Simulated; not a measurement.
# Simulated STM of Pb(331), part 3 of 4

Aim: Tersoff-Hamann images and vacuum spectra of Pb(331).

Plane-wave DFT, PBEsol, built-in PAW (the session's first sound run).

So far, work function, upper face (eV): step 2 (relaxing the slab) 3.88.

**3. Images and spectra (continued)**

Level of this step: plane-wave DFT, PBEsol, built-in PAW; Tersoff-Hamann images.

Band density in the cb plane at fractional x = 0.793, with atoms of Pb within 0.2 Å of it.

Values in units of 1e-2 Å⁻³, 11 rows by 16 columns, each cell a mean:
```
0.0 0.4 2.1 4.5 4.9 4.1 3.1 2.5 4.1 4.5 3.1 1.5 0.5 0.1 0.0 0.0
0.0 0.1 0.7 1.9 3.3 4.0 3.1 2.3 3.1 4.1 4.7 4.1 1.6 0.2 0.0 0.0
0.0 0.1 0.3 1.1 2.4 3.0 2.6 3.4 3.7 4.1 4.6 5.1 3.9 0.5 0.0 0.0
0.0 0.0 0.3 1.7 3.9 3.3 3.3 4.7 4.5 4.8 3.9 6.5 4.9 0.7 0.1 0.0
0.0 0.1 0.5 3.6 5.0 4.6 4.9 4.9 4.5 4.8 3.9 4.6 3.9 0.5 0.0 0.0
0.0 0.1 0.7 4.4 5.5 4.3 5.1 4.6 3.6 4.0 4.9 4.5 1.8 0.3 0.0 0.0
0.0 0.1 0.9 3.8 3.9 4.1 4.1 3.1 2.9 3.4 4.0 2.5 0.7 0.1 0.0 0.0
0.0 0.3 1.3 3.5 4.5 4.1 4.0 2.9 2.3 3.5 4.0 2.0 0.4 0.1 0.0 0.0
0.1 0.5 2.6 4.9 4.1 3.2 4.3 4.1 2.3 3.5 3.8 1.5 0.3 0.0 0.0 0.0
0.1 0.7 4.1 5.1 4.3 3.2 4.1 4.1 2.8 3.5 2.8 1.0 0.2 0.0 0.0 0.0
0.1 0.7 3.9 5.4 5.1 3.5 3.3 3.1 4.0 4.4 2.5 0.8 0.2 0.0 0.0 0.0
```
Columns run along c (16.0 Å, from fractional 0.20 to 0.84 of the cell), rows up along b (7.8 Å). Atoms in or near the plane, at fractional coordinates: Pb at (0.39, 0.47), Pb at (0.51, 0.59), Pb at (0.64, 0.67).

By hand: a state at energy E under a flat barrier decays with κ = 0.512 √(barrier in eV) Å⁻¹. For the window at +0.3 V the mean barrier is 3.89 − (+0.15) = 3.74 eV, so κ = 0.99 Å⁻¹ for states at the zone centre; the fit gives 1.08 Å⁻¹. It is larger, as for states with momentum along the surface, which decay faster.

Over the biases and setpoints the corrugation runs from 1.2 to 1.6 Å.

**4. Another functional: hamiltonian.xc = "r2scan"**

This step: plane-wave DFT, r2SCAN, built-in PAW; Tersoff-Hamann images, but for the change named below.

The geometry is kept and the functional is r2SCAN; other changes against the main runs: but for the change named below files and cutoff 420 → 500.

Input file input.yaml:

```yaml
crystal:
  lattice:
    - [3.50017857, -1.1e-09, 0.0]
    - [-1.7500892825, 7.6284623306, 0.0]
    - [0.0, 0.0, 24.9492551786]
  atoms:
    - { symbol: Pb, position: [0.05263158, 0.10526316, 0.3406915332] }
    - { symbol: Pb, position: [0.736842105, 0.47368421, 0.386208238] }
    - { symbol: Pb, position: [0.4228816093, 0.8483944193, 0.4236472134] }
    - { symbol: Pb, position: [0.1066328675, 0.20965772, 0.4710092463] }
    - { symbol: Pb, position: [0.793379352, 0.5858190386, 0.5149592457] }
    - { symbol: Pb, position: [0.4792485415, 0.9472686645, 0.5632947081] }
    - { symbol: Pb, position: [0.166243011, 0.328092416, 0.6015640678] }
    - { symbol: Pb, position: [0.8449438161, 0.6741521683, 0.6443263981] }
kpoints:
  mp_grid: { grid: [18, 8, 1] }
hamiltonian:
  xc: r2scan
scf:
  occupations: { method: fermi_dirac, width: 0.05 }
  convergence: { dr2_threshold: 1.0e-09 }
  n_extra_bands: 18
efield:
  axis: 3
  dipole_correction: true
  ramp_position: 0.97
  ramp_width: 0.06
output:
  band_densities: [{ e_range: [-1.0, 0] }, { e_range: [0, 1.0] }]
  write_potential: true
  write_density: true
  volumetric_format: npy
```

Run with:

```console
$ dft run input.yaml --threads 4 --pin off --max-ram 12288MiB --backend cpu --events-out ev --progress --plain --runs-dir out
```

Numbers of over 12 decimals in the logs are rounded to 6 here.

The program printed:

```text
[...]
Crystal: 8 atoms, lattice volume = 666.170 Å³
Basis set: ecut = 500 eV, 16967 PW (Γ), exchange–correlation on 108×240×768 points (64 copies of the dense FFT grid, shifted against one another)
Bands: 74, of which v1, the nominal top of the filled ones, is band 56 counted from 1 (55 counted from 0)
Symmetry: 1 space group operations
[...]
k-points: 74 of 144 (time reversal used)
[...]
SCF iter   1: F=—  HF=-95365.689157 eV  |F-HF|=—  |Δ(HF+E_count)|=         —  Δρ=4.24e-3  dr2=9.20e-2  dr2_τ=9.28e-3  ethr=1.77e-3  p=-0.001 e·Å  D=-2.49e-4 V/Å  ΔV_dip=0.01 eV  dr2_dipole=3.64e-4  V_vac-E_F(+/−)=3.82/3.81 eV  ⟨swp⟩=7.0  Hψ=23654  notcnv=0  defer=284
[...]
SCF iter  11: F=-95365.698720 eV  HF=-95365.698720 eV  |F-HF|=4.37e-11  |Δ(HF+E_count)|=  2.91e-11  Δρ=5.44e-8  dr2=3.25e-11  dr2_τ=1.41e-12  ethr=1.00e-12  p=-0.002 e·Å  D=-4.62e-4 V/Å  ΔV_dip=0.01 eV  dr2_dipole=6.21e-13  V_vac-E_F(+/−)=3.88/3.87 eV  ⟨swp⟩=2.3  Hψ=16768  notcnv=0
SCF 1 converged in 11 iterations: F = -95365.698720 eV  dr2 = 3.25e-11
[...]
SCF converged after 11 iterations
an eigenvalue changed by more than its tolerance at an iteration that met the thresholds in force, so the SCF went on 1 time: the last check found none over its tolerance
Free energy (F): -95365.698720 eV
[...]
Internal energy: -95365.663118 eV  (E = F + TS)
E sigma→0 (E₀):  -95365.680919 eV
Entropy (-TS):   -0.035601 eV (-4.450 meV/atom)
Fermi energy:    1.489221 eV
Dipole field:    D = -0.000461 V/Å  (p = -0.001699 e·Å, saw-weighted, corrected)
Work function:   Φ+ = 3.8833 eV   Φ− = 3.8717 eV
[...]
--- Band table (eV; the first three rows and the last of 74) ---
  k-point 0: bands = [... 52 lower, 0.6978, 1.0773, 2.2422, 2.7501, 2.7807, 3.6349, 3.9809, 4.4579, ... 14 higher]
  k-point 1: bands = [... 52 lower, 0.4580, 1.2267, 1.8856, 2.3961, 3.3422, 3.4546, 4.3720, 4.4367, ... 14 higher]
  k-point 2: bands = [... 52 lower, 0.3363, 0.9460, 1.4542, 2.5733, 3.1955, 3.6723, 4.0024, 4.1153, ... 14 higher]
  k-point 73: bands = [... 52 lower, -0.9254, -0.5712, -0.4754, -0.1752, 1.3152, 1.4900, 2.4859, 2.7547, ... 14 higher]
--- Band densities, each state counted as filled ---
  window                                       electrons  max residual (eV)  cut levels
  e_range: [-1, 0]                              4.319444             9.3e-7           0
  e_range: [0, 1]                               3.861111             3.5e-4           0
```

It took 6 min on 4 threads of Arm Neoverse V1, shared host; peak memory 5.8 GiB; 24 min of CPU time.

This step gave:

```
energy at zero smearing   : -95365.6809 eV
work function, upper face : 3.883 eV
dipole along the normal   : -0.001699 e·Å
decay constant at -1 V    : 1.129 Å⁻¹
decay constant at +1 V    : 1.004 Å⁻¹
```

Tip height over the top atom over a1 and a2. Constant current at the density 7.744e-05 e/Å^3, sample bias -1 V.

Values in Å, 12 rows by 16 columns, each cell a mean:
```
3.22 3.22 3.21 3.19 3.18 3.16 3.15 3.14 3.14 3.15 3.16 3.18 3.19 3.21 3.22 3.22
3.54 3.54 3.52 3.51 3.49 3.48 3.47 3.47 3.47 3.48 3.50 3.51 3.53 3.54 3.55 3.55
3.77 3.75 3.74 3.72 3.71 3.70 3.70 3.70 3.71 3.72 3.74 3.75 3.76 3.77 3.78 3.77
3.86 3.84 3.83 3.81 3.80 3.79 3.80 3.80 3.81 3.83 3.84 3.86 3.87 3.87 3.87 3.87
3.84 3.82 3.81 3.79 3.79 3.79 3.79 3.80 3.81 3.83 3.84 3.85 3.86 3.86 3.86 3.85
3.72 3.70 3.69 3.68 3.68 3.68 3.69 3.70 3.72 3.73 3.74 3.75 3.75 3.75 3.74 3.73
3.49 3.48 3.47 3.47 3.47 3.47 3.48 3.50 3.51 3.52 3.53 3.54 3.54 3.53 3.52 3.51
3.24 3.23 3.22 3.22 3.23 3.23 3.24 3.25 3.26 3.27 3.27 3.27 3.27 3.26 3.26 3.25
2.98 2.98 2.98 2.98 2.98 2.98 2.98 2.99 2.99 2.99 2.99 2.99 2.99 2.99 2.98 2.98
2.80 2.80 2.80 2.80 2.80 2.80 2.79 2.79 2.79 2.78 2.78 2.79 2.79 2.79 2.80 2.80
2.70 2.70 2.70 2.70 2.69 2.69 2.68 2.67 2.67 2.67 2.67 2.68 2.68 2.69 2.69 2.70
2.84 2.84 2.84 2.83 2.82 2.81 2.80 2.79 2.79 2.79 2.79 2.80 2.81 2.83 2.83 2.84
```
Columns: a1 from 0 to 0.963; rows upwards: a2 from 0 to 0.967.

Tip height over the top atom over a1 and a2. Constant current at the density 9.531e-05 e/Å^3, sample bias +1 V.

Ten even steps from '_' (2.82 Å) to '@' (3.87 Å), each cell a mean:
```
==============--------------------------==============
++++++++++++++++++++++++======++++++++++++++++++++++++
##########********************************############
%%%%%%%%%%##########################%%%%%%%%%%%%%%%%%%
@@@@@@%%%%%%%%%%%%%%%%%%%%%%%%%%%%%%%%%%@@@@@@@@@@@@@@
@@@@@@@@@@@@@@%%%%%%%%%%%%%%%%@@@@@@@@@@@@@@@@@@@@@@@@
@@@@@@@@@@@@@@@@%%%%%%%%@@@@@@@@@@@@@@@@@@@@@@@@@@@@@@
@@@@@@@@@@@@@@%%%%%%%%%%@@@@@@@@@@@@@@@@@@@@@@@@@@@@@@
@@@@@@%%%%%%%%%%%%%%%%%%%%%%%%@@@@@@@@@@@@@@@@@@@@@@@@
%%%%%%%%%%%%%%####%%%%%%%%%%%%%%%%%%%%%%%%%%%%%%%%%%%%
##################################%%%%%%%%%%%%%%%%%%##
**************************************######**********
++++++++++++++++++++++++++++++++++++++++++++++++++++++
======================================================
------------------------------------------------------
::::::::::::::::::::::::::::::::::::::::::::::::::::::
......................................................
______________________________________________________
______________________________________________________
______________________________________________________
................____________________________..........
::::::::::::::::::::..................::::::::::::::::
```
Columns: a1 from 0 to 0.963; rows upwards: a2 from 0 to 0.967.

The work function comes to 3.88 eV, -0.00 eV from the first level.

**5. Another functional: hamiltonian.xc = "rpbe"**

This step: plane-wave DFT, RPBE, built-in PAW; Tersoff-Hamann images, but for the change named below.

The geometry is kept and the functional is RPBE; other changes against the main runs: but for the change named below files.

Changes to input.yaml since step 4:

```diff
@@ -17,3 +17,3 @@
 hamiltonian:
-  xc: r2scan
+  xc: rpbe
 scf:
```

The program printed:

```text
[...]
Crystal: 8 atoms, lattice volume = 666.170 Å³
Basis set: ecut = 420 eV, 12975 PW (Γ)
Bands: 74, of which v1, the nominal top of the filled ones, is band 56 counted from 1 (55 counted from 0)
Symmetry: 1 space group operations
[...]
k-points: 74 of 144 (time reversal used)
[...]
SCF iter   1: F=—  HF=-95372.373185 eV  |F-HF|=—  |Δ(HF+E_count)|=         —  Δρ=1.51e-3  dr2=2.47e-2  ethr=1.77e-3  p=-0.001 e·Å  D=-2.49e-4 V/Å  ΔV_dip=0.01 eV  dr2_dipole=3.38e-4  V_vac-E_F(+/−)=3.59/3.59 eV  ⟨swp⟩=7.1  Hψ=23753  notcnv=0  defer=251
[...]
SCF iter   9: F=-95372.372620 eV  HF=-95372.372620 eV  |F-HF|=2.04e-10  |Δ(HF+E_count)|=   4.41e-9  Δρ=1.59e-7  dr2=2.55e-10  ethr=1.00e-12  p=-0.002 e·Å  D=-4.13e-4 V/Å  ΔV_dip=0.01 eV  dr2_dipole=6.56e-13  V_vac-E_F(+/−)=3.67/3.66 eV  ⟨swp⟩=13.8  Hψ=26473  notcnv=0
SCF 1 converged in 9 iterations: F = -95372.372620 eV  dr2 = 2.55e-10
[...]
SCF converged after 9 iterations
Free energy (F): -95372.372620 eV
[...]
Internal energy: -95372.334497 eV  (E = F + TS)
E sigma→0 (E₀):  -95372.353558 eV
Entropy (-TS):   -0.038124 eV (-4.765 meV/atom)
Fermi energy:    1.707888 eV
Dipole field:    D = -0.000413 V/Å  (p = -0.001520 e·Å, saw-weighted, corrected)
Work function:   Φ+ = 3.6662 eV   Φ− = 3.6559 eV
[...]
--- Band table (eV; the first three rows and the last of 74) ---
  k-point 0: bands = [... 52 lower, 0.9590, 1.3210, 2.3767, 2.8589, 2.9163, 3.7261, 4.0407, 4.3987, ... 14 higher]
  k-point 1: bands = [... 52 lower, 0.7339, 1.4547, 2.0670, 2.5209, 3.4289, 3.5294, 4.3975, 4.4953, ... 14 higher]
  k-point 2: bands = [... 52 lower, 0.6038, 1.1723, 1.6754, 2.6988, 3.2881, 3.7277, 4.0514, 4.2507, ... 14 higher]
  k-point 73: bands = [... 52 lower, -0.6175, -0.2264, -0.1648, 0.1011, 1.5736, 1.7302, 2.6233, 2.9066, ... 14 higher]
--- Band densities, each state counted as filled ---
  window                                       electrons  max residual (eV)  cut levels
  e_range: [-1, 0]                              4.652778             3.0e-6           0
  e_range: [0, 1]                               4.333333             4.2e-4           0
```

Run time: 2.6 min. Hardware: 4 threads; peak memory 3.8 GiB; 10 min of CPU time.

This step gave:

```yaml
energy_at_zero_smearing: -95372.3536 eV
work_function_upper_face: 3.666 eV
dipole_along_the_normal: -0.001520 e·Å
decay_constant_at_minus_1_v: 1.056 Å⁻¹
decay_constant_at_plus_1_v: 0.9103 Å⁻¹
```

Tip height over the top atom over a1 and a2. Constant current at the density 1.103e-04 e/Å^3, sample bias -1 V.

Ten even steps from '0' (2.60 Å) to '9' (3.90 Å):
```
444333333333333333333344
555555544444444445555555
666666666555566666666666
777777777766777777777777
888888877777778888888888
998888888888888888999999
999999999899999999999999
999999999999999999999999
999999999999999999999999
999999999999999999999999
999999999999999999999999
999888888888999999999999
888888888888888888888888
777777777777788888888888
776666666677777777777777
666655566666666666666666
555555555555555555555555
444444444444444444444444
333333333333333333333333
222222222222222222222222
111111111111111111111111
111111111110000000011111
000000000000000000000000
000000000000000000000000
000000000000000000000000
111111110000000000111111
222222222211111222222222
```
Columns: a1 from 0 to 0.958; rows upwards: a2 from 0 to 0.963.

Tip height over the top atom over a1 and a2. Constant current at the density 1.711e-04 e/Å^3, sample bias +1 V.

Ten even steps from '0' (2.72 Å) to '9' (3.90 Å):
```
444444444433333444444444
666555555555555555555666
777766666666666666677777
888777777777777777788888
888888888777888888888888
999988888888888899999999
999999988888999999999999
999999999999999999999999
999999999999999999999999
999999988899999999999999
999888888888899999999999
888888888888888888999888
877777777777788888888888
776666666677777777777777
666655556666666666666666
555555555555555555555555
444444444444444444444444
333333333333333333333333
222222222222222222222222
222222221111111111111111
111111111111111111111111
001000000000000000000000
000000000000000000000000
000000000000000000000000
111111000000000000000111
222222111111111111111222
333333322222222222333333
```
Columns: a1 from 0 to 0.958; rows upwards: a2 from 0 to 0.963.

The work function comes to 3.67 eV, -0.22 eV from the first level.

**6. Another functional: hamiltonian.xc = "hse06"**

This step: plane-wave DFT, HSE06, built-in PAW; Tersoff-Hamann images, but for the change named below.

The geometry is kept and the functional is HSE06; other changes against the main runs: but for the change named below files and k-mesh 18×8×1 → 8×4×1.

Changes to input.yaml since step 5:

```diff
@@ -15,5 +15,5 @@
 kpoints:
-  mp_grid: { grid: [18, 8, 1] }
+  mp_grid: { grid: [8, 4, 1] }
 hamiltonian:
-  xc: rpbe
+  xc: hse06
 scf:
```

The program printed:

```text
[...]
Crystal: 8 atoms, lattice volume = 666.170 Å³
Basis set: ecut = 420 eV, 12975 PW (Γ)
Bands: 74, of which v1, the nominal top of the filled ones, is band 56 counted from 1 (55 counted from 0)
Symmetry: 1 space group operations
[...]
k-points: 18 of 32 (time reversal used)
[...]
k-point 17: bands = [... 52 lower, -1.0979, -0.6933, -0.5942, -0.2691, 1.3509, 1.5337, 2.5584, 2.8746, ... 14 higher]
--- Band densities, each state counted as filled ---
  window                                       electrons  max residual (eV)  cut levels
  e_range: [-1, 0]                              3.937500             9.5e-5           0
  e_range: [0, 1]                               3.750000             8.8e-5           0
[key lines of the parts left out:]
Free energy (F): -95279.182065 eV
Fermi energy:    1.494988 eV
Dipole field:    D = -0.000452 V/Å  (p = -0.001665 e·Å, saw-weighted, corrected)
Work function:   Φ+ = 3.8592 eV   Φ− = 3.8479 eV
```

The job ended after 23 min (4 threads; peak memory 8.7 GiB).

Tip height over the top atom over a1 and a2. Constant current at the density 7.226e-05 e/Å^3, sample bias -1 V.

Ten even steps from '0' (2.72 Å) to '9' (3.87 Å):
```
333332222222222222233333
444444443333333344444444
555555555555555555555555
666666666666666666666676
777777777777777777777777
888888887777888888888888
999888888888888899999999
999999998899999999999999
999999999999999999999999
999999999999999999999999
999999999999999999999999
999998888899999999999999
888888888888888999999998
888777777788888888888888
777777777777777777777777
666666666666666666666666
555555555555555555555555
444444444444444444444444
333333333333333333333333
222222222222222222222222
111111111111111111111111
111111111111111111111111
000000000000000000000000
000000000000000000000000
000000000000000000000000
000000000000000000000000
111111111111111111111111
```
Columns: a1 from 0 to 0.958; rows upwards: a2 from 0 to 0.963.

The work function comes to 3.86 eV, -0.03 eV from the first level.

**7. A changed input**

This step: plane-wave DFT, PBEsol, built-in PAW; Tersoff-Hamann images.

A run with a changed input: it repeats the earlier run that gave the images with kpoints.mp_grid.grid from [18, 8, 1] to [5, 2, 1]; its output block differs too.

Changes to input.yaml since step 6:

```diff
@@ -15,5 +15,5 @@
 kpoints:
-  mp_grid: { grid: [8, 4, 1] }
+  mp_grid: { grid: [5, 2, 1] }
 hamiltonian:
-  xc: hse06
+  xc: pbesol
 scf:
```

The program printed:

```text
[...]
Crystal: 8 atoms, lattice volume = 666.170 Å³
Basis set: ecut = 420 eV, 12975 PW (Γ)
Bands: 74, of which v1, the nominal top of the filled ones, is band 56 counted from 1 (55 counted from 0)
Symmetry: 1 space group operations
[...]
k-points: 6 of 10 (time reversal used)
[...]
SCF iter   1: F=—  HF=-94038.091157 eV  |F-HF|=—  |Δ(HF+E_count)|=         —  Δρ=1.73e-3  dr2=3.58e-2  ethr=1.77e-3  p=-0.001 e·Å  D=-2.49e-4 V/Å  ΔV_dip=0.01 eV  dr2_dipole=1.26e-3  V_vac-E_F(+/−)=3.91/3.90 eV  ⟨swp⟩=7.8  Hψ=2102  notcnv=0  defer=19
[...]
SCF iter   9: F=-94038.086823 eV  HF=-94038.086823 eV  |F-HF|=5.82e-11  |Δ(HF+E_count)|=  8.73e-10  Δρ=1.23e-7  dr2=1.85e-10  ethr=1.00e-12  p=-0.003 e·Å  D=-7.28e-4 V/Å  ΔV_dip=0.02 eV  dr2_dipole=1.77e-11  V_vac-E_F(+/−)=3.91/3.89 eV  ⟨swp⟩=14.5  Hψ=2134  notcnv=0
SCF 1 converged in 9 iterations: F = -94038.086823 eV  dr2 = 1.85e-10
[...]
SCF converged after 9 iterations
Free energy (F): -94038.086823 eV
[...]
Internal energy: -94038.058950 eV  (E = F + TS)
E sigma→0 (E₀):  -94038.072886 eV
Entropy (-TS):   -0.027873 eV (-3.484 meV/atom)
Fermi energy:    1.428209 eV
Dipole field:    D = -0.000731 V/Å  (p = -0.002690 e·Å, saw-weighted, corrected)
Work function:   Φ+ = 3.9104 eV   Φ− = 3.8922 eV
[...]
--- Band table (eV; the first three rows and the last of 6) ---
  k-point 0: bands = [... 52 lower, 0.7071, 1.0538, 2.1114, 2.6196, 2.6669, 3.4657, 3.8210, 4.2667, ... 14 higher]
  k-point 1: bands = [... 52 lower, 0.7091, 0.7678, 1.2597, 2.1518, 3.0181, 3.4175, 3.5272, 3.7782, ... 14 higher]
  k-point 2: bands = [... 52 lower, 0.4873, 0.5177, 1.3897, 1.6539, 1.9383, 2.4473, 2.9757, 3.0989, ... 14 higher]
  k-point 5: bands = [... 52 lower, -0.4564, -0.1415, -0.0388, 0.4730, 0.9488, 1.1545, 1.7627, 2.3421, ... 14 higher]
--- Band densities, each state counted as filled ---
  window                                       electrons  max residual (eV)  cut levels
  e_range: [-1, 0]                              5.800000             3.4e-6           0
  e_range: [0, 1]                               4.000000             2.3e-4           0
```

The job ended after 12 s (4 threads; peak memory 1.3 GiB; 45 s of CPU time).

```
                                    quantity   this run  earlier run  difference
              work function, upper face (eV)      3.910        3.886       0.025
               dipole along the normal (e·Å)  -0.002690    -0.001668     -0.0010
                decay constant at -1 V (Å⁻¹)      1.130        1.104       0.026
corrugation at -1 V, setpoint from 3.5 Å (Å)      1.178        1.269      -0.091
                decay constant at +1 V (Å⁻¹)      1.023       0.9682       0.055
corrugation at +1 V, setpoint from 3.5 Å (Å)      1.084        1.173      -0.090
```

What moves beyond 0.01 in its unit (for the dipole 0.5 % and 5e-5 e·Å, for corrugations under 0.1 Å a tenth of their size): dipole along the normal (-0.00102 e·Å), corrugation at -1 V, setpoint from 3.5 Å (-0.0909 Å), corrugation at +1 V, setpoint from 3.5 Å (-0.0897 Å), decay constant at +1 V (+0.0549 Å⁻¹) and decay constant at -1 V (+0.0259 Å⁻¹), among others.

The change shows in the results, which are not taken further.

(Part 3 of 4 ends here.)

[Logs are printed without paths, hosts, clocks, repeated set-up lines and the standing remarks that a program may print on its own settings, such as how far it seeks lower states.]

[Hosts, paths, dates, database ids (printed as entryN), source tags and the programs' standing remarks are cut or masked in the printed files.]
